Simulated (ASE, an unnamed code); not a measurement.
# 2H-MoTe2/1T-ZrS2 heterobilayer (75 atoms): cost and accuracy of settings, part 2 of 3

Aim: see how far forces, energy and gap of 2H-MoTe2/1T-ZrS2 heterobilayer (75 atoms) move when the settings change, and what each change costs. A setting counts as converged where the r.m.s. difference of forces stays under 1 % of the r.m.s. force.

unnamed code; Kohn-Sham DFT, PBE+D3(BJ), PAW (set soft_2, large core), plane waves.

The cell: 13 Mo, 26 Te, 12 Zr and 24 S. Beside vacuum, support functions can miss their usual error bounds without a warning. Sampling is at Γ alone, for a cell whose shortest periodic width is 11 Å. No spin–orbit coupling is included.

So far. Step 3 (Support functions medium): Forces differ from the reference by 1.5 meV/Å r.m.s., 0.96 % of their size, within a tolerance of 1 %; the energy by -1.2 meV/atom. It took 12 min and 26 cycles; the reference's time can't be set against it, since the two runs asked for unlike analyses.

### Step 4. Cutoff 500 eV

The basis is enlarged, to see how much basis error the reference still holds. It goes from 420 to 500 eV.

This step: Kohn-Sham DFT, PBE+D3(BJ), PAW (set soft_2, large core), plane waves (unnamed code).

input.yaml

```yaml
crystal:
  lattice:
    - [12.6851, 0.0, 0.0]
    - [-6.34255, 10.98562, 0.0]
    - [0.0, 0.0, 23.81]
  atoms:
    [... the 75 atom lines of step 2 ...]
kpoints:
  mp_grid: { grid: [1, 1, 1] }
hamiltonian:
  xc: pbe
  dispersion: d3bj
  pseudopotentials: { kind: paw, core: large }
scf:
  occupations: { method: fermi_dirac, width: 0.05 }
output:
  forces: true
  populations: true
  dos:
    method: { smearing: { sigma: 0.1 } }
    de: 0.1
    projected:
      site_lists:
        Mo: [Mo]
        S: [S]
        Te: [Te]
        Zr: [Zr]
        layer_1: [0, 1, 2, 3, 4, 5, 6, 7, 8, 9, 10, 11, 12, 13, 14, 15, 16, 17, 18, 19, 20, 21, 22, 23, 24, 25, 26, 27, 28, 29, 30, 31, 32, 33, 34, 35, 36, 37, 38]
        layer_2: [39, 40, 41, 42, 43, 44, 45, 46, 47, 48, 49, 50, 51, 52, 53, 54, 55, 56, 57, 58, 59, 60, 61, 62, 63, 64, 65, 66, 67, 68, 69, 70, 71, 72, 73, 74]
  eigenvalues: true
basis:
  ecutwfc: "500 eV"
```

The run is started by

```bash
$ dft run input.yaml --threads 4 --pin off --max-ram 8192MiB --backend cpu --events-out ev --progress --plain --runs-dir out
```

Numbers of over 12 decimals in the logs are rounded to 6 here.

The program printed:

```text
[...]
Crystal: 75 atoms, lattice volume = 3318.011 Å³
Basis set: ecut = 500 eV, 84189 PW (Γ), exchange–correlation on 192×192×360 points (8 copies of the dense FFT grid, shifted against one another)
Bands: 388, of which v1, the nominal top of the filled ones, is band 313 counted from 1 (312 counted from 0)
Symmetry: 1 space group operations
[...]
k-points: 1
[...]
SCF iter   1: F=—  HF=-264968.977123 eV  |F-HF|=—  |Δ(HF+E_count)|=         —  Δρ=3.83e-2  dr2=1.42e2  ethr=3.10e-3  ⟨swp⟩=9.0  Hψ=1966  notcnv=0  defer=6
[...]
SCF iter  16: F=—  HF=-264948.978278 eV  |F-HF|=—  |Δ(HF+E_count)|=   4.91e-8  Δρ=8.70e-7  dr2=1.27e-7  ethr=1.33e-10  ⟨swp⟩=2.0  Hψ=558  notcnv=0  defer=42
SCF iter  17: F=-264948.978278 eV  HF=-264948.978278 eV  |F-HF|=4.37e-9  |Δ(HF+E_count)|=   1.57e-8  Δρ=2.38e-7  dr2=6.61e-9  ethr=1.60e-11  ⟨swp⟩=17.0  Hψ=2004  notcnv=0
SCF 1 converged in 17 iterations: F = -264948.978278 eV  dr2 = 6.61e-9
[...]
SCF converged after 17 iterations
Free energy (F): -264948.978278 eV
[...]
Internal energy: -264948.875983 eV  (E = F + TS)
E sigma→0 (E₀):  -264948.927130 eV
Entropy (-TS):   -0.102296 eV (-1.364 meV/atom)
Fermi energy:    2.452570 eV
[...]
Σ components = -264948.978278   (vs F -264948.978278, Δ=0.00e0)
--- Forces (eV/Å), atoms counted from 1 ---
  atom   1  Mo    -0.13302339     0.03265505    -0.17570255
  atom   2  Te    -0.02447192    -0.04470284     0.31823138
  atom   3  Te    -0.09448953     0.00204328    -0.18873661
  atom   4  Mo     0.10818151    -0.05610041    -0.00443999
[...]
atom  75  S      0.00113558     0.05878690    -0.06628924
  max |Σ_I F_I| component: 1.31e-5 eV/Å
--- Band table (eV) ---
[...]
--- Löwdin populations: 75 sites ---
  site symbol       q [e]
     0     Mo     14.0559
     1     Te      5.8500
     2     Te      5.8739
[...]
74      S      6.3703
  spilling = 0.006516 (of n_electrons = 626.000000)
```

Wall time 2.8 min (4 threads of Arm Neoverse N1, shared host); peak memory 5 GiB; 11 min of CPU time.

Forces differ from the reference by 0.94 meV/Å r.m.s., 0.62 % of their size, within a tolerance of 1 %; the energy by -0.82 meV/atom.

### Step 5. Functional RPBE+D3(BJ)

This functional strengthens the gradient correction of exchange, which tends to weaken binding against PBE. Besides, the parameters of the dispersion term change with the functional.

This step: Kohn-Sham DFT, RPBE+D3(BJ), PAW (set soft_2, large core), plane waves (unnamed code).

Edit input.yaml of step 4 so:

```diff
@@ -10,3 +10,3 @@
 hamiltonian:
-  xc: pbe
+  xc: rpbe
   dispersion: d3bj
@@ -19,3 +19,3 @@
   dos:
-    method: { smearing: { sigma: 0.1 } }
+    method: { smearing: { sigma: 0.08 } }
     de: 0.1
@@ -30,3 +30 @@
   eigenvalues: true
-basis:
-  ecutwfc: "500 eV"
```

The program printed:

```text
[...]
Crystal: 75 atoms, lattice volume = 3318.011 Å³
Basis set: ecut = 420 eV, 64819 PW (Γ), exchange–correlation on 180×180×320 points (8 copies of the dense FFT grid, shifted against one another)
Bands: 388, of which v1, the nominal top of the filled ones, is band 313 counted from 1 (312 counted from 0)
Symmetry: 1 space group operations
[...]
k-points: 1
[...]
SCF iter   1: F=—  HF=-265581.222793 eV  |F-HF|=—  |Δ(HF+E_count)|=         —  Δρ=3.80e-2  dr2=1.39e2  ethr=3.10e-3  ⟨swp⟩=9.0  Hψ=1977  notcnv=0  defer=6
[...]
SCF iter  14: F=—  HF=-265562.425370 eV  |F-HF|=—  |Δ(HF+E_count)|=   2.98e-7  Δρ=2.15e-6  dr2=1.37e-6  ethr=1.40e-9  ⟨swp⟩=2.0  Hψ=420  notcnv=0  defer=43
SCF iter  15: F=-265562.425371 eV  HF=-265562.425371 eV  |F-HF|=1.76e-8  |Δ(HF+E_count)|=   1.32e-7  Δρ=6.49e-7  dr2=6.68e-8  ethr=1.60e-11  ⟨swp⟩=16.0  Hψ=2656  notcnv=0
SCF 1 converged in 15 iterations: F = -265562.425371 eV  dr2 = 6.68e-8
[...]
SCF converged after 15 iterations
Free energy (F): -265562.425371 eV
[...]
Internal energy: -265562.322025 eV  (E = F + TS)
E sigma→0 (E₀):  -265562.373698 eV
Entropy (-TS):   -0.103345 eV (-1.378 meV/atom)
Fermi energy:    2.566019 eV
[...]
Σ components = -265562.425371   (vs F -265562.425371, Δ=0.00e0)
--- Forces (eV/Å), atoms counted from 1 ---
  atom   1  Mo    -0.14063758     0.04816006    -0.19185933
  atom   2  Te    -0.03042053    -0.07966306    -0.74613648
  atom   3  Te    -0.09928610     0.00834580     1.08924502
  atom   4  Mo     0.12100175    -0.06502632     0.00041190
[...]
atom  75  S      0.00138775     0.04606218     0.28863967
  max |Σ_I F_I| component: 2.20e-4 eV/Å
--- Band table (eV) ---
[...]
--- Löwdin populations: 75 sites ---
  site symbol       q [e]
     0     Mo     14.0590
     1     Te      5.8483
     2     Te      5.8716
[...]
74      S      6.3781
  spilling = 0.006538 (of n_electrons = 626.000000)
```

Wall time 2 min (4 threads); peak memory 4.1 GiB.

Forces differ from the reference by 426 meV/Å r.m.s., 280 % of their size.

### Step 6. Isolated slab (cell lengthened by the program)

Periodic images along the normal couple through the vacuum; this run cuts them off.

This step: Kohn-Sham DFT, PBE+D3(BJ), PAW (set soft_2, large core), plane waves (unnamed code).

Edit input.yaml of step 5 so:

```diff
@@ -7,2 +7,3 @@
     [... the 75 atom lines of step 2 ...]
+  periodic: [true, true, false]
 kpoints:
@@ -10,3 +11,3 @@
 hamiltonian:
-  xc: rpbe
+  xc: pbe
   dispersion: d3bj
@@ -19,3 +20,3 @@
   dos:
-    method: { smearing: { sigma: 0.08 } }
+    method: { smearing: { sigma: 0.15 } }
     de: 0.1
@@ -30 +31,4 @@
   eigenvalues: true
+  write_density: true
+  write_potential: true
+  volumetric_format: npy
```

The program printed:

```text
Warning: crystal.periodic: the lattice vector that does not repeat stood 0.000° off the slab's normal, 23.810 Å along it as the deck builds it. The run solves the slab on a vector along the normal, 43.492 Å long, with every atom where it was (on the deck's vector they left 13.96 Å outside them, and the widest stretch free of ions among them is 3.26 Å). [...]
crystal.periodic: the lattice vector that does not repeat stood 0.000° off the slab's normal, 23.810 Å along it as the deck builds it. The run solves the slab on a vector along the normal, 43.492 Å long, with every atom where it was (on the deck's vector they left 13.96 Å outside them, [...]
[...]
Crystal: 75 atoms, lattice volume = 6060.746 Å³
Basis set: ecut = 420 eV, 118405 PW (Γ), exchange–correlation on 180×180×600 points (8 copies of the dense FFT grid, shifted against one another)
Bands: 388, of which v1, the nominal top of the filled ones, is band 313 counted from 1 (312 counted from 0)
Symmetry: 1 space group operations
[...]
k-points: 1
[...]
SCF iter   1: F=—  HF=-264968.814915 eV  |F-HF|=—  |Δ(HF+E_count)|=         —  Δρ=2.83e-2  dr2=1.82e2  ethr=3.10e-3  ⟨swp⟩=10.0  Hψ=2201  notcnv=0  defer=20
[...]
SCF iter  16: F=—  HF=-264948.839677 eV  |F-HF|=—  |Δ(HF+E_count)|=   3.39e-7  Δρ=7.77e-7  dr2=1.25e-7  ethr=1.60e-11  ⟨swp⟩=36.0  Hψ=5815  notcnv=0
SCF iter  17: F=-264948.839677 eV  HF=-264948.839677 eV  |F-HF|=8.73e-9  |Δ(HF+E_count)|=   9.43e-9  Δρ=3.90e-7  dr2=1.97e-8  ethr=1.60e-11  ⟨swp⟩=10.0  Hψ=3059  notcnv=0
SCF 1 converged in 17 iterations: F = -264948.839677 eV  dr2 = 1.97e-8
[...]
SCF converged after 17 iterations
the last check of whether an eigenvalue changes by more than its tolerance under the output density was not made (no_room)
Free energy (F): -264948.839677 eV
[...]
Internal energy: -264948.746565 eV  (E = F + TS)
E sigma→0 (E₀):  -264948.793121 eV
Entropy (-TS):   -0.093112 eV (-1.241 meV/atom)
Fermi energy:    -5.181118 eV
[...]
Σ components = -264948.839677   (vs F -264948.839677, Δ=0.00e0)
--- Forces (eV/Å), atoms counted from 1 ---
  atom   1  Mo    -0.13322902     0.03112954    -0.18173274
  atom   2  Te    -0.02445823    -0.04471969     0.32065186
  atom   3  Te    -0.09474534     0.00200028    -0.18515516
  atom   4  Mo     0.10630503    -0.05574083    -0.01034266
[...]
atom  75  S      0.00134167     0.05908271    -0.07006111
  max |Σ_I F_I| component: 4.81e-6 eV/Å
--- Band table (eV) ---
[...]
° read free of the cell's end (the report's vacuum.weakly_bound_levels)
--- Löwdin populations: 75 sites ---
  site symbol       q [e]
     0     Mo     14.0562
     1     Te      5.8494
     2     Te      5.8770
[...]
74      S      6.3710
  spilling = 0.006517 (of n_electrons = 626.000000)
```

Run time: 4.8 min. Hardware: 4 threads; peak memory 6.8 GiB.

The program notes that it set the height of the cell itself.

Forces differ from the reference by 4.6 meV/Å r.m.s., 3.0 % of their size; the energy by +1.0 meV/atom and the level spacing by +0.012 eV.

Numbers from this run:

```yaml
free_energy: -264948.8397 eV
free_energy_per_atom: -3532.6512 eV/atom
scf_cycles: 17
r_m_s_force_component: 0.1525 eV/Å
longest_force: 0.6059 eV/Å
fermi_energy: -5.181 eV
spacing_of_highest_filled_and_lowest_empty_level: 0.3494 eV
levels_partly_filled_by_over_2_per_cent: 4
potential_4p5_a_over_the_upper_face: 5.516 eV
potential_4p5_a_under_the_lower_face: 4.846 eV
spilling_of_the_projection: 0.006517
```

Length of the force by element:

```tsv
element	coordination	atoms	mean length of the force (eV/Å)	spread	least	most
Mo	all	13	0.326	0.140	0.0901	0.606
S	all	24	0.166	0.0907	0.0518	0.492
Te	all	26	0.26	0.121	0.0633	0.534
Zr	all	12	0.207	0.087	0.0948	0.400
```

Löwdin charges by element (they lack the spilled electrons, 0.054 e an atom on average):

```tsv
element	coordination	atoms	mean charge (e)	spread	least	most
Mo	all	13	-0.0568	0.0042	-0.0664	-0.0517
S	all	24	-0.358	0.019	-0.386	-0.325
Te	all	26	0.140	0.0203	0.109	0.175
Zr	all	12	0.815	0.004	0.807	0.822
```

By region:

```tsv
region	atoms	mean length of the force (eV/Å)
layer 1	39	0.282
layer 2	36	0.18
```

Density of states as counts of states in windows of 0.5 eV (from the Fermi level), total and the larger projections:

```tsv
from (eV)	to (eV)	total	layer 1	layer 2	Te p	S p	Mo d	Zr d
-10	-9.5	0.1	0.1	0.0	0.0	0.0	0.0	0.0
-9.5	-5.5	0.0	0.0	0.0	0.0	0.0	0.0	0.0
-5.5	-5	17.2	11.1	6.0	8.1	3.8	1.6	1.5
-5	-4.5	12.7	9.5	3.1	7.0	2.1	2.0	0.8
-4.5	-4	35.8	13.5	22.1	9.4	15.6	3.6	5.1
-4	-3.5	36.5	7.4	28.8	4.3	20.5	2.7	6.4
-3.5	-3	45.1	25.8	18.9	15.0	12.3	7.6	6.1
-3	-2.5	39.9	16.6	22.9	9.9	17.4	6.2	4.6
-2.5	-2	31.4	14.2	16.7	8.1	13.9	5.7	2.5
-2	-1.5	32.3	20.6	11.2	12.4	10.9	7.4	0.2
-1.5	-1	30.6	22.1	8.1	11.8	7.7	9.4	0.2
-1	-0.5	28.2	23.4	4.5	11.2	4.1	11.7	0.3
-0.5	0	15.6	14.7	0.6	4.6	0.3	9.8	0.3
0	0.5	6.5	0.9	5.4	0.3	1.1	0.6	4.1
0.5	1	4.8	0.1	4.6	0.0	0.2	0.0	4.5
1	1.5	30.7	10.1	19.7	2.8	4.1	6.9	15.3
1.5	2	32.3	22.8	8.5	6.9	2.1	15.3	6.2
2	2.5	39.8	25.6	12.7	9.5	2.3	15.0	10.2
2.5	3	30.2	10.3	18.8	5.0	2.5	5.1	15.8
```

Between -26 and -10 eV lie 100 more states.

The stored curve holds about 425 of the 626 electrons; the rest, give or take the few that broadening carries across the Fermi level, lie in deeper levels below its range.

The levels nearest the highest filled one (over half full), pooled over k-points and spins:

```tsv
level less the highest filled one (eV)	occupation
-0.0323	1.98
-0.0271	1.97
-0.0206	1.97
-0.0134	1.97
-0.0094	1.96
0	1.96
0.349	0.08
0.363	0.061
0.369	0.054
0.928	0
0.931	0
1.28	0
```

Planar average of the electrostatic potential energy along the normal, with the Fermi level as zero, after a running mean with a triangular window 4 Å wide at its base:

```tsv
height (Å)	potential energy (eV)
0.0	4.85
1.3	4.85
2.5	4.84
3.8	4.75
4.9	3.29
6.2	-1.86
7.4	-6.67
8.7	-8.89
9.9	-7.60
11.2	-2.88
12.3	0.46
13.6	-2.94
14.9	-8.34
16.1	-7.33
17.4	-0.79
18.6	3.96
19.9	5.47
21.0	5.51
22.3	5.52
23.5	5.52
24.8	5.52
26.0	5.52
27.3	5.52
28.4	5.52
29.7	5.52
31.0	5.52
32.2	5.47
33.5	5.22
34.6	4.95
36.0	4.85
37.1	4.85
38.4	4.85
39.6	4.85
40.9	4.85
42.0	4.85
43.3	4.85
```

### Step 7. RPW86 exchange with PBE correlation+rVV10

The model changes to rPW86 exchange with PBE correlation+rVV10: the semilocal functional is swapped along with the treatment of dispersion, so the differences belong to both.

This step: Kohn-Sham DFT, rPW86 exchange with PBE correlation+rVV10, PAW (set soft_2, large core), plane waves (unnamed code).

Edit input.yaml of step 6 so:

```diff
@@ -7,3 +7,2 @@
     [... the 75 atom lines of step 2 ...]
-  periodic: [true, true, false]
 kpoints:
@@ -11,5 +10,5 @@
 hamiltonian:
-  xc: pbe
-  dispersion: d3bj
+  xc: { exchange: rpw86, correlation: pbe }
   pseudopotentials: { kind: paw, core: large }
+  dispersion: rvv10
 scf:
@@ -20,3 +19,3 @@
   dos:
-    method: { smearing: { sigma: 0.15 } }
+    method: { smearing: { sigma: 0.1 } }
     de: 0.1
@@ -31,4 +30 @@
   eigenvalues: true
-  write_density: true
-  write_potential: true
-  volumetric_format: npy
```

The program printed:

```text
[...]
Crystal: 75 atoms, lattice volume = 3318.011 Å³
Basis set: ecut = 420 eV, 64819 PW (Γ), exchange–correlation on 192×192×360 points (8 copies of the dense FFT grid, shifted against one another)
Bands: 388, of which v1, the nominal top of the filled ones, is band 313 counted from 1 (312 counted from 0)
Symmetry: 1 space group operations
[...]
k-points: 1
[...]
rVV10 density: all electrons in the spheres
[...]
SCF iter   1: F=—  HF=-267363.808999 eV  |F-HF|=—  |Δ(HF+E_count)|=         —  Δρ=3.96e-2  dr2=1.53e2  ethr=3.10e-3  ⟨swp⟩=9.0  Hψ=1979  notcnv=0  defer=6
[...]
SCF iter  13: F=—  HF=-267342.666704 eV  |F-HF|=—  |Δ(HF+E_count)|=   2.70e-7  Δρ=1.17e-6  dr2=1.39e-7  ethr=1.60e-11  ⟨swp⟩=17.0  Hψ=2346  notcnv=0
SCF iter  14: F=-267342.666704 eV  HF=-267342.666704 eV  |F-HF|=2.33e-10  |Δ(HF+E_count)|=   3.00e-8  Δρ=4.15e-7  dr2=1.03e-8  ethr=1.60e-11  ⟨swp⟩=3.0  Hψ=920  notcnv=0
SCF 1 converged in 14 iterations: F = -267342.666704 eV  dr2 = 1.03e-8
[...]
SCF converged after 14 iterations
Free energy (F): -267342.666704 eV
[...]
Internal energy: -267342.568974 eV  (E = F + TS)
E sigma→0 (E₀):  -267342.617839 eV
Entropy (-TS):   -0.097730 eV (-1.303 meV/atom)
Fermi energy:    2.432682 eV
[...]
Σ components = -267342.666704   (vs F -267342.666704, Δ=0.00e0)
--- Forces (eV/Å), atoms counted from 1 ---
  atom   1  Mo    -0.13575089     0.03444956    -0.20679127
  atom   2  Te    -0.02530759    -0.04507863     0.86195788
  atom   3  Te    -0.09815211    -0.00004025    -0.78203964
  atom   4  Mo     0.11014804    -0.05499436    -0.02713485
[...]
atom  75  S     -0.00058634     0.06611244    -0.32827951
  max |Σ_I F_I| component: 5.44e-5 eV/Å
--- Band table (eV) ---
[...]
--- Löwdin populations: 75 sites ---
  site symbol       q [e]
     0     Mo     14.0519
     1     Te      5.8555
     2     Te      5.8790
[...]
74      S      6.3823
  spilling = 0.006301 (of n_electrons = 626.000000)
```

It took 3.2 min on 4 threads; peak memory 5.1 GiB; 12 min of CPU time.

Keys that differ from the reference: hamiltonian.dispersion = "rvv10", hamiltonian.xc removed, hamiltonian.xc.correlation = "pbe" and hamiltonian.xc.exchange = "rpw86".

Forces differ from the reference by 212 meV/Å r.m.s., 139 % of their size; the level spacing by +0.0056 eV.

### Step 8. Cutoff 350 eV

The basis is cut, and this run measures the price in accuracy. It goes from 420 to 350 eV.

This step: Kohn-Sham DFT, PBE+D3(BJ), PAW (set soft_2, large core), plane waves (unnamed code).

Edit input.yaml of step 7 so:

```diff
@@ -10,5 +10,5 @@
 hamiltonian:
-  xc: { exchange: rpw86, correlation: pbe }
+  xc: pbe
+  dispersion: d3bj
   pseudopotentials: { kind: paw, core: large }
-  dispersion: rvv10
 scf:
@@ -17,3 +17,3 @@
   forces: true
-  populations: true
+  populations: intrinsic
   dos:
@@ -30 +30,3 @@
   eigenvalues: true
+basis:
+  ecutwfc: "350 eV"
```

The program printed:

```text
Warning: basis.ecutwfc = 350 eV is below the records' recommended 420 eV, and the density's cutoff is lower with it unless basis.ecutrho_ratio is high enough to keep the records' density cutoff: compare with a run at a higher cutoff
[...]
Crystal: 75 atoms, lattice volume = 3318.011 Å³
Basis set: ecut = 350 eV, 49411 PW (Γ), exchange–correlation on 160×160×300 points (8 copies of the dense FFT grid, shifted against one another)
Bands: 388, of which v1, the nominal top of the filled ones, is band 313 counted from 1 (312 counted from 0)
Symmetry: 1 space group operations
[...]
k-points: 1
[...]
SCF iter   1: F=—  HF=-264968.673530 eV  |F-HF|=—  |Δ(HF+E_count)|=         —  Δρ=3.83e-2  dr2=1.42e2  ethr=3.10e-3  ⟨swp⟩=9.0  Hψ=1932  notcnv=0  defer=5
[...]
SCF iter  14: F=—  HF=-264948.671341 eV  |F-HF|=—  |Δ(HF+E_count)|=   1.09e-6  Δρ=1.88e-6  dr2=1.04e-6  ethr=1.41e-9  ⟨swp⟩=2.0  Hψ=397  notcnv=0  defer=43
SCF iter  15: F=-264948.671341 eV  HF=-264948.671341 eV  |F-HF|=2.92e-8  |Δ(HF+E_count)|=   6.25e-8  Δρ=7.54e-7  dr2=4.87e-8  ethr=1.60e-11  ⟨swp⟩=16.0  Hψ=2480  notcnv=0
SCF 1 converged in 15 iterations: F = -264948.671341 eV  dr2 = 4.87e-8
[...]
SCF converged after 15 iterations
Free energy (F): -264948.671341 eV
[...]
Internal energy: -264948.568845 eV  (E = F + TS)
E sigma→0 (E₀):  -264948.620093 eV
Entropy (-TS):   -0.102496 eV (-1.367 meV/atom)
Fermi energy:    2.452968 eV
[...]
Σ components = -264948.671341   (vs F -264948.671341, Δ=0.00e0)
--- Forces (eV/Å), atoms counted from 1 ---
  atom   1  Mo    -0.13309809     0.03279178    -0.17607792
  atom   2  Te    -0.02460126    -0.04472274     0.32068089
  atom   3  Te    -0.09462317     0.00208390    -0.19110211
  atom   4  Mo     0.10842798    -0.05611773    -0.00443472
[...]
atom  75  S      0.00110300     0.05893158    -0.06902939
  max |Σ_I F_I| component: 1.28e-4 eV/Å
--- Band table (eV) ---
[...]
--- intrinsic populations: 75 sites ---
  site symbol       q [e]
     0     Mo     14.1408
     1     Te      5.9016
     2     Te      5.9258
[...]
74      S      6.4241
  spilling = 0.000000 (of n_electrons = 626.000000)
```

Run time: 98 s. Hardware: 4 threads; peak memory 3.2 GiB; 5.9 min of CPU time.

The program notes that the cutoff lies under the one recommended for these potentials.

Forces differ from the reference by 0.74 meV/Å r.m.s., 0.49 % of their size, within a tolerance of 1 %; the energy by +3.3 meV/atom.

### Step 9. Cost against change

Differences are against the plane-wave reference (Kohn-Sham DFT, PBE+D3(BJ), PAW (set soft_2, large core), plane waves), whose r.m.s. force component is 0.152 eV/Å. Energies are set beside the reference only for runs with its functional, potentials and electron count. Times are for 4 threads of Arm Neoverse N1, shared host. The reference's time includes Bader charges and grids, which some other runs skip.

```tsv
run	Δ force, r.m.s. (meV/Å)	share of r.m.s. force (%)	Δ energy (meV/atom)	Δ gap (eV)	cycles	time	host memory (GiB)
reference	-	-	-	-	16	7.7 min	4.1
support functions medium	1.46	0.960	-1.18	7.0e-4	26	12 min	5.6
cutoff 500 eV	0.937	0.617	-0.816	0	17	2.8 min	5.0
functional RPBE+D3(BJ)	426	280	-	-0.0016	15	2 min	4.1
isolated slab (cell lengthened by the program)	4.61	3.04	1.03	0.012	17	4.8 min	6.8
rPW86 exchange with PBE correlation+rVV10	212	139	-	0.0056	14	3.2 min	5.1
cutoff 350 eV	0.743	0.489	3.28	-2.0e-4	15	98 s	3.2
```

(Part 2 of 3 ends here.)

[Logs are printed without paths, hosts, clocks, repeated set-up lines and the standing remarks that a program may print on its own settings, such as how far it seeks lower states.]

[Hosts, paths, dates, database ids (printed as entryN), source tags and the programs' standing remarks are cut or masked in the printed files.]
